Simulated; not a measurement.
# linear Au chain: one bond drawn out, part 2 of 4

How fast does the current decay across a gap in a linear Au chain?

DFT PBEsol, plane waves, PAW; relaxation of a chain's period (the session's first sound run).

So far. Step 2 (Relaxation of atoms and period): The cell's length comes to 2.530 Å with no moment. Step 3 (Bands of the perfect wire): At the computed energy nearest the Fermi level there are 1 channel a spin, and the thermal average gives 1.85 G₀.

## Step 4: Transmission, stretch of the bond -0.2 Å

This step: DFT PBEsol, plane waves, PAW; transmission of a junction in a chain.

System of this step: linear Au chain. The cell holds 12 atoms: 12 Au. Cell: a = 7.500 Å, b = 7.500 Å, c = 30.155 Å, α = 90.0°, β = 90.0°, γ = 90.0°. Vacuum lies along a and b. The structure's axis is c.

The cell is now read as a scatterer between two semi-infinite leads, named by two sites one period apart. The scattering states in its self-consistent potential are matched to the leads' states at each energy. One point across is taken, as for a wire in vacuum.

The input, input.yaml:

```yaml
crystal:
  lattice:
    - [7.5, 0.0, 0.0]
    - [0.0, 7.5, 0.0]
    - [0.0, 0.0, 30.1552]
  atoms:
    - { symbol: Au, position: [0.5, 0.5, 0.0] }
    - { symbol: Au, position: [0.5, 0.5, 0.08388603] }
    - { symbol: Au, position: [0.5, 0.5, 0.167772059] }
    - { symbol: Au, position: [0.5, 0.5, 0.251658089] }
    - { symbol: Au, position: [0.5, 0.5, 0.335544118] }
    - { symbol: Au, position: [0.5, 0.5, 0.419430148] }
    - { symbol: Au, position: [0.5, 0.5, 0.496683822] }
    - { symbol: Au, position: [0.5, 0.5, 0.580569852] }
    - { symbol: Au, position: [0.5, 0.5, 0.664455882] }
    - { symbol: Au, position: [0.5, 0.5, 0.748341911] }
    - { symbol: Au, position: [0.5, 0.5, 0.832227941] }
    - { symbol: Au, position: [0.5, 0.5, 0.91611397] }
kpoints:
  mp_grid: { grid: [1, 1, 4] }
scf:
  occupations: { method: fermi_dirac, width: 0.05 }
hamiltonian:
  xc: pbesol
output:
  transmission:
    e_range: [-2, 2]
    de: 0.035
    kmesh: [1, 1]
    reduced_basis: true
    leads: [[11, 0]]
  dos: { projected: true, e_range: [-4, 3] }
  write_potential: true
  write_density: true
  volumetric_format: npy
```

Started as:

```sh
dft run input.yaml --threads 4 --pin off --max-ram 8192MiB --backend cpu --events-out ev --progress --plain --runs-dir out
```

Numbers of over 12 decimals in the logs are rounded to 6 here.

Log:

```text
[...]
Crystal: 12 atoms, lattice volume = 1696.230 Å³
Basis set: ecut = 420 eV, 33213 PW (Γ)
Bands: 137, of which v1, the nominal top of the filled ones, is band 114 counted from 1 (113 counted from 0)
Symmetry: 16 space group operations
[...]
k-points: 3 of 4
[...]
SCF iter   1: F=—  HF=-156061.864219 eV  |F-HF|=—  |Δ(HF+E_count)|=         —  Δρ=2.40e-3  dr2=2.89e-1  ethr=1.77e-3  ⟨swp⟩=7.7  Hψ=1796  notcnv=0  defer=4
[...]
SCF iter  13: F=-156061.875548 eV  HF=-156061.875548 eV  |F-HF|=2.15e-8  |Δ(HF+E_count)|=   3.14e-8  Δρ=1.16e-6  dr2=5.19e-8  ethr=4.39e-11  ⟨swp⟩=12.3  Hψ=1432  notcnv=0
SCF 1 converged in 13 iterations: F = -156061.875548 eV  dr2 = 5.19e-8
[...]
transmission: 38 of 228 steps passed
transmission: 76 of 228 steps passed
[...]
transmission: 228 of 228 steps passed
WARN: The output density's exchange-correlation potential varies sharply where the density is thin. Do not read a vacuum level from v_tot or v_xc, or from such a field of the output density. On a cell that repeats whose density bears no net charge and no dipole along the vacuum's axis use v_es (v_loc + v_h of the components); under efield.dipole_correction with no amplitude use v_es + v_field, which holds any externa [...]
SCF converged after 13 iterations
Free energy (F): -156061.875548 eV
[...]
Internal energy: -156061.682861 eV  (E = F + TS)
E sigma→0 (E₀):  -156061.779204 eV
Entropy (-TS):   -0.192687 eV (-16.057 meV/atom)
Fermi energy:    -3.424775 eV
[...]
--- Band table (eV) ---
  k-point 0: bands = [... 110 lower, -3.7431, -3.7431, -3.5984, -3.4276, -3.4276, -2.6504, -2.6103, -0.4655, ... 19 higher]
  k-point 1: bands = [... 110 lower, -3.6277, -3.6100, -3.5757, -3.4507, -3.4507, -3.0206, -2.1616, -1.0516, ... 19 higher]
  k-point 2: bands = [... 110 lower, -3.5309, -3.5309, -3.5083, -3.5083, -3.3450, -3.3175, -1.6514, -1.6066, ... 19 higher]
--- Transmission ---
  basis      : 497 plane waves across, 38 finite elements along
  points     : 1, standing for a mesh of 1 x 1
[...]
crystal 0  : Au1, at the sites [11, 0], period 2.5296 Å, over 30.36 Å; its Hamiltonian steps by up to 7.1 meV
[...]
filled         : 12.7 meV over the level at which it is neutral
    channels       : 3.000000e0 a spin
[...]
junction   : crystal 0 to crystal 0, -0.57 to 27.06 Å
    transmission   : 2.991936e0 a spin
    error estimate : 7.301227e-4 a spin from the reduction of the transverse basis, at the most 1.143477e-3 at -1.265000 eV
    conductance    : 2.6652e14 S/m² at 300 K (2.6638e14 on every other energy)
    error estimate : 0.1 % from the energy spacing and 0.0 % from band edges of the leads and from resonances (wavevectors taken as independent; lower de), 0.1 % from the reduction of the transverse basis, 13.8 % from the steps of its leads' Hamiltonians or their offsets (lay more layers), 12.3 % from the distance to neutral
    resistance     : 3.9664e-5 Ω µm² beyond half of each lead's own
```

The job ended after 51 s (4 threads of Intel Xeon Platinum 8375C at 2.90GHz (Ice Lake), shared host; peak memory 3.1 GiB; 3 min of CPU time).

This step gave:

| Quantity | Value |
| --- | --- |
| energy at zero smearing | -156061.7792 eV |
| transmission at the energy nearest the Fermi level, one spin | 2.992 |
| channels at the energy nearest the Fermi level, one spin | 3 |
| step of the lead's Hamiltonian | 7.1 meV |
| conductance of the lead as this run defines it | 1.956 G₀ |
| conductance of the junction | 1.935 G₀ |

Transmission, one spin against energy, zero at the Fermi level:

energy (eV), transmission, one spin and a bar from the least value:
```
    -2.00       2.66 ###########
    -1.90       2.68 ###########
    -1.79       2.70 ############
    -1.69       2.71 ############
    -1.58       2.71 ############
    -1.48       4.35 #######################
    -1.37       4.39 #######################
    -1.23       4.74 #########################
    -1.12       5.42 ##############################
    -1.02       4.03 #####################
    -0.92       3.61 ##################
    -0.81       3.64 ##################
    -0.70       3.66 ##################
    -0.60       3.67 ##################
    -0.49       3.69 ##################
    -0.39       3.71 ##################
    -0.28       3.76 ###################
    -0.18       3.68 ##################
    -0.07       2.93 #############
    -0.01       2.99 ##############
     0.07       0.99 
     0.17       0.99 
     0.28       0.99 
     0.38       0.99 
     0.48       0.99 
     0.59       0.99 
     0.69       0.99 
     0.80       0.99 
     0.91       0.99 
     1.01       0.99 
     1.11       0.99 
     1.22       1.00 
     1.36       1.00 
     1.47       1.00 
     1.57       1.00 
     1.68       1.00 
     1.78       1.00 
     1.89       1.00 
     1.99       1.00
```

The open channels of the lead, one spin by energy, zero at the Fermi level:

```
energy (eV)  open channels of the lead, one spin
     -2.000                                    3
     -1.895                                    3
     -1.790                                    3
     -1.685                                    3
     -1.615                                    3
     -1.510                                    5
     -1.405                                    5
     -1.300                                    5
     -1.195                                    6
     -1.090                                    6
     -0.985                                    6
     -0.915                                    4
     -0.810                                    4
     -0.705                                    4
     -0.600                                    4
     -0.495                                    4
     -0.390                                    4
     -0.285                                    4
     -0.215                                    4
     -0.110                                    3
     -0.005                                    3
      0.100                                    1
      0.205                                    1
      0.310                                    1
      0.415                                    1
      0.485                                    1
      0.590                                    1
      0.695                                    1
      0.800                                    1
      0.905                                    1
      1.010                                    1
      1.115                                    1
      1.185                                    1
      1.290                                    1
      1.395                                    1
      1.500                                    1
      1.605                                    1
      1.710                                    1
      1.815                                    1
      1.885                                    1
```

Projected DOS an atom over height of the atomic layer and energy from the Fermi level. Layers: Au Au Au Au Au Au Au Au Au Au Au Au (hydrogen named only where alone); broadened by a Gaussian of 0.15 eV, since few k-points sample the long cell.

Values in states/eV, 22 rows by 12 columns, each cell a mean:
```
0.19 0.11 0.13 0.19 0.16 0.12 0.12 0.16 0.19 0.13 0.11 0.19
0.20 0.11 0.19 0.20 0.11 0.18 0.18 0.11 0.20 0.19 0.11 0.20
0.19 0.14 0.18 0.19 0.14 0.17 0.17 0.14 0.19 0.18 0.14 0.19
0.17 0.29 0.16 0.19 0.26 0.15 0.15 0.26 0.19 0.16 0.29 0.17
0.27 0.37 0.23 0.33 0.30 0.28 0.28 0.30 0.33 0.23 0.37 0.27
1.01 0.99 0.98 0.96 1.05 1.16 1.16 1.05 0.96 0.98 0.99 1.01
2.73 2.49 2.39 2.14 2.35 2.77 2.77 2.35 2.14 2.39 2.49 2.73
2.53 2.73 2.80 2.36 2.21 2.45 2.45 2.21 2.36 2.80 2.73 2.53
2.31 2.56 2.74 2.49 2.06 1.75 1.75 2.06 2.49 2.74 2.56 2.31
5.33 4.62 5.01 5.08 3.90 2.73 2.73 3.90 5.08 5.01 4.62 5.33
7.08 6.97 7.02 7.18 6.84 5.22 5.22 6.84 7.18 7.02 6.97 7.08
6.31 6.88 6.02 6.65 7.13 5.50 5.50 7.13 6.65 6.02 6.88 6.31
3.94 4.12 4.03 4.44 4.59 4.98 4.98 4.59 4.44 4.03 4.12 3.94
1.46 1.30 1.68 1.29 2.19 4.40 4.40 2.19 1.29 1.68 1.30 1.46
1.25 0.99 1.51 0.76 1.68 1.28 1.28 1.68 0.76 1.51 0.99 1.25
1.14 1.54 1.07 1.14 1.64 0.71 0.71 1.64 1.14 1.07 1.54 1.14
1.55 1.50 1.17 1.79 1.71 0.66 0.66 1.71 1.79 1.17 1.50 1.55
2.20 1.96 2.42 2.59 1.66 0.66 0.66 1.66 2.59 2.42 1.96 2.20
2.06 2.09 2.25 1.65 1.03 0.59 0.59 1.03 1.65 2.25 2.09 2.06
0.60 0.62 0.53 0.53 0.88 2.57 2.57 0.88 0.53 0.53 0.62 0.60
0.21 0.38 0.17 0.44 1.00 3.28 3.28 1.00 0.44 0.17 0.38 0.21
0.22 0.47 0.20 0.28 0.56 0.71 0.71 0.56 0.28 0.20 0.47 0.22
```
Columns: height of the atomic layer (Å) from 5.0e-9 to 27.6; rows upwards: energy from the Fermi level (eV) from -3.98 to 1.47.

By hand: the program gives 2.6652 × 10^14 S/m² over the cell's cross-section of 56.25 Å² = 5.625 × 10^-19 m², so one cell conducts 1.499 × 10^-4 S. Divided by G0 = 2e²/h = 7.748 × 10^-5 S this is 1.93 G0, a resistance of 6.67 kΩ.

The conductance is 1.93 G₀, with 3 channels a spin open in the lead; the transmission at the nearest energy alone would give 2.99 G₀, so T(E) varies within the thermal window. The lead alone conducts 1.96 G₀, not 3, since a band edge lies within the thermal window. The lead's Hamiltonian steps by 7.1 meV, which the program lets pass, though it counts in the error estimate. The largest term of the program's error estimate is 14 %.

## Step 5: Transmission between the leads, stretch of the bond 0.3 Å

The bond is now opened by 0.3 Å, the other bonds kept.

The cell differs from the one that the last finished run ended in (c 30.155 → 30.655 Å).

input.yaml, the sections that differ from step 4:

```yaml
crystal:
  lattice:
    - [7.5, 0.0, 0.0]
    - [0.0, 7.5, 0.0]
    - [0.0, 0.0, 30.6552]
  atoms:
    - { symbol: Au, position: [0.5, 0.5, 0.0] }
    - { symbol: Au, position: [0.5, 0.5, 0.082517811] }
    - { symbol: Au, position: [0.5, 0.5, 0.165035622] }
    - { symbol: Au, position: [0.5, 0.5, 0.247553433] }
    - { symbol: Au, position: [0.5, 0.5, 0.330071244] }
    - { symbol: Au, position: [0.5, 0.5, 0.412589055] }
    - { symbol: Au, position: [0.5, 0.5, 0.504893134] }
    - { symbol: Au, position: [0.5, 0.5, 0.587410945] }
    - { symbol: Au, position: [0.5, 0.5, 0.669928756] }
    - { symbol: Au, position: [0.5, 0.5, 0.752446567] }
    - { symbol: Au, position: [0.5, 0.5, 0.834964378] }
    - { symbol: Au, position: [0.5, 0.5, 0.917482189] }
# kpoints, scf, hamiltonian, output: as in step 4
```

Log:

```text
[...]
Crystal: 12 atoms, lattice volume = 1724.355 Å³
Basis set: ecut = 420 eV, 33767 PW (Γ)
Bands: 137, of which v1, the nominal top of the filled ones, is band 114 counted from 1 (113 counted from 0)
Symmetry: 16 space group operations
[...]
k-points: 3 of 4
[...]
SCF iter   1: F=—  HF=-156061.877775 eV  |F-HF|=—  |Δ(HF+E_count)|=         —  Δρ=2.06e-3  dr2=1.45e-1  ethr=1.77e-3  ⟨swp⟩=6.7  Hψ=1644  notcnv=0  defer=5
[...]
SCF iter  14: F=-156061.887021 eV  HF=-156061.887021 eV  |F-HF|=6.17e-9  |Δ(HF+E_count)|=   2.84e-8  Δρ=9.16e-7  dr2=2.25e-8  ethr=4.39e-11  ⟨swp⟩=13.3  Hψ=1493  notcnv=0
SCF 1 converged in 14 iterations: F = -156061.887021 eV  dr2 = 2.25e-8
[...]
transmission: 39 of 234 steps passed
transmission: 78 of 234 steps passed
[...]
transmission: 234 of 234 steps passed
[...]
SCF converged after 14 iterations
Free energy (F): -156061.887021 eV
[...]
Internal energy: -156061.692887 eV  (E = F + TS)
E sigma→0 (E₀):  -156061.789954 eV
Entropy (-TS):   -0.194135 eV (-16.178 meV/atom)
Fermi energy:    -3.508422 eV
[...]
--- Band table (eV) ---
  k-point 0: bands = [... 110 lower, -3.7941, -3.7576, -3.6743, -3.5259, -3.5259, -2.7342, -2.6480, -0.6298, ... 19 higher]
  k-point 1: bands = [... 110 lower, -3.7038, -3.6851, -3.5992, -3.5459, -3.5459, -3.0663, -2.2413, -1.1730, ... 19 higher]
  k-point 2: bands = [... 110 lower, -3.6249, -3.6249, -3.5910, -3.5910, -3.3936, -3.3359, -1.7785, -1.6808, ... 19 higher]
--- Transmission ---
  basis      : 497 plane waves across, 39 finite elements along
  points     : 1, standing for a mesh of 1 x 1
[...]
filled         : 26.1 meV over the level at which it is neutral
    channels       : 1.000000e0 a spin
[...]
junction   : crystal 0 to crystal 0, -0.57 to 27.56 Å
    transmission   : 9.663091e-1 a spin
[...]
conductance    : 2.2262e14 S/m² at 300 K (2.2254e14 on every other energy)
[...]
resistance     : 1.8634e-4 Ω µm² beyond half of each lead's own
```

The job ended after 42 s (4 threads; peak memory 3.1 GiB).

This step gave:

- energy at zero smearing: -156061.7900 eV
- transmission at the energy nearest the Fermi level, one spin: 0.9663
- channels at the energy nearest the Fermi level, one spin: 1
- step of the lead's Hamiltonian: 9.2 meV
- conductance of the lead as this run defines it: 1.686 G₀
- conductance of the junction: 1.616 G₀

The transmission, one spin by energy, zero at the Fermi level:

energy (eV), transmission, one spin and a bar from the least value:
```
   -2.000       2.04 ##########
   -1.895       2.11 ###########
   -1.790       2.17 ############
   -1.685       2.24 ############
   -1.615       2.27 #############
   -1.510       2.32 #############
   -1.405       2.56 ###############
   -1.300       3.00 ####################
   -1.195       3.39 ########################
   -1.090       3.90 ############################
   -0.985       4.06 ##############################
   -0.915       2.91 ###################
   -0.810       3.05 ####################
   -0.705       3.12 #####################
   -0.600       3.17 #####################
   -0.495       3.21 ######################
   -0.390       3.25 ######################
   -0.285       3.33 #######################
   -0.215       3.50 #########################
   -0.110       2.73 #################
   -0.005       0.97 
    0.100       0.97 
    0.205       0.97 
    0.310       0.97 
    0.415       0.97 
    0.485       0.97 
    0.590       0.97 
    0.695       0.97 
    0.800       0.97 
    0.905       0.97 
    1.010       0.97 
    1.115       0.97 
    1.185       0.98 
    1.290       0.98 
    1.395       0.98 
    1.500       0.98 
    1.605       0.98 
    1.710       0.98 
    1.815       0.98 
    1.885       0.98
```

Projected DOS an atom over height of the atomic layer and energy from the Fermi level. Layers: Au Au Au Au Au Au Au Au Au Au Au Au (hydrogen named only where alone); broadened by a Gaussian of 0.15 eV, since few k-points sample the long cell.

Ten even steps from '_' (0.04 states/eV) to '@' (8.30 states/eV), each cell a mean:
```
________________________
________________________
________________________
________________________
________________________
........................
::--------::::--------::
--::::------------::::--
----::::--====--::::----
++****++##@@@@##++****++
%%%%%%%%##@@@@##%%%%%%%%
##########****##########
========--::::--========
..::..::__::::__::..::..
..........::::..........
......__..::::..__......
..::....::....::....::..
::::::--::....::--::::::
::::::::..____..::::::::
________________________
________________________
________________________
```
Columns: height of the atomic layer (Å) from 0 to 28.1 (not evenly spaced); rows upwards: energy from the Fermi level (eV) from -3.98 to 1.47.

The conductance is 1.62 G₀, with 1 channel a spin open in the lead; the transmission at the nearest energy alone would give 0.966 G₀, so T(E) varies within the thermal window. The conductance is 0.84 times that of the last run that gave one. The lead's Hamiltonian steps by 9.2 meV, which the program lets pass, though it counts in the error estimate. The largest term of the program's error estimate is 28 %.

## Step 6: The open system, stretch of the bond 0.7 Å

The bond is now opened by 0.7 Å, the other bonds kept.

The cell differs from the one that the last finished run ended in (c 30.655 → 31.055 Å).

input.yaml, the sections that differ from step 5:

```yaml
crystal:
  lattice:
    - [7.5, 0.0, 0.0]
    - [0.0, 7.5, 0.0]
    - [0.0, 0.0, 31.0552]
  atoms:
    - { symbol: Au, position: [0.5, 0.5, 0.0] }
    - { symbol: Au, position: [0.5, 0.5, 0.081454958] }
    - { symbol: Au, position: [0.5, 0.5, 0.162909915] }
    - { symbol: Au, position: [0.5, 0.5, 0.244364873] }
    - { symbol: Au, position: [0.5, 0.5, 0.32581983] }
    - { symbol: Au, position: [0.5, 0.5, 0.407274788] }
    - { symbol: Au, position: [0.5, 0.5, 0.511270254] }
    - { symbol: Au, position: [0.5, 0.5, 0.592725212] }
    - { symbol: Au, position: [0.5, 0.5, 0.67418017] }
    - { symbol: Au, position: [0.5, 0.5, 0.755635127] }
    - { symbol: Au, position: [0.5, 0.5, 0.837090085] }
    - { symbol: Au, position: [0.5, 0.5, 0.918545042] }
# kpoints, scf, hamiltonian, output: as in step 5
```

Log:

```text
[...]
Crystal: 12 atoms, lattice volume = 1746.855 Å³
Basis set: ecut = 420 eV, 34199 PW (Γ)
Bands: 137, of which v1, the nominal top of the filled ones, is band 114 counted from 1 (113 counted from 0)
Symmetry: 16 space group operations
[...]
k-points: 3 of 4
[...]
basis      : 497 plane waves across, 40 finite elements along
  points     : 1, standing for a mesh of 1 x 1
[...]
filled         : 31.7 meV over the level at which it is neutral
    channels       : 1.000000e0 a spin
[...]
junction   : crystal 0 to crystal 0, -0.57 to 27.96 Å
    transmission   : 7.939908e-1 a spin
[...]
conductance    : 1.5837e14 S/m² at 300 K (1.5748e14 on every other energy)
[...]
resistance     : 1.7282e-3 Ω µm² beyond half of each lead's own
[key lines of the parts left out:]
SCF converged after 14 iterations
Free energy (F): -156061.437895 eV
Fermi energy:    -3.541827 eV
```

Wall time 38 s (4 threads); peak memory 3.1 GiB; 2.3 min of CPU time.

The conductance is 1.15 G₀, with 1 channel a spin open in the lead; the transmission at the nearest energy alone would give 0.794 G₀, so T(E) varies within the thermal window. The conductance is 0.71 times that of the last run that gave one. The lead's Hamiltonian steps by 19.3 meV, which the program lets pass, though it counts in the error estimate. The largest term of the program's error estimate is 41 %.

(Part 2 of 4 ends here.)

[Logs are printed without paths, hosts, clocks, repeated set-up lines and the standing remarks that a program may print on its own settings, such as how far it seeks lower states.]

[Hosts, paths, dates, database ids (printed as entryN), source tags and the programs' standing remarks are cut or masked in the printed files.]
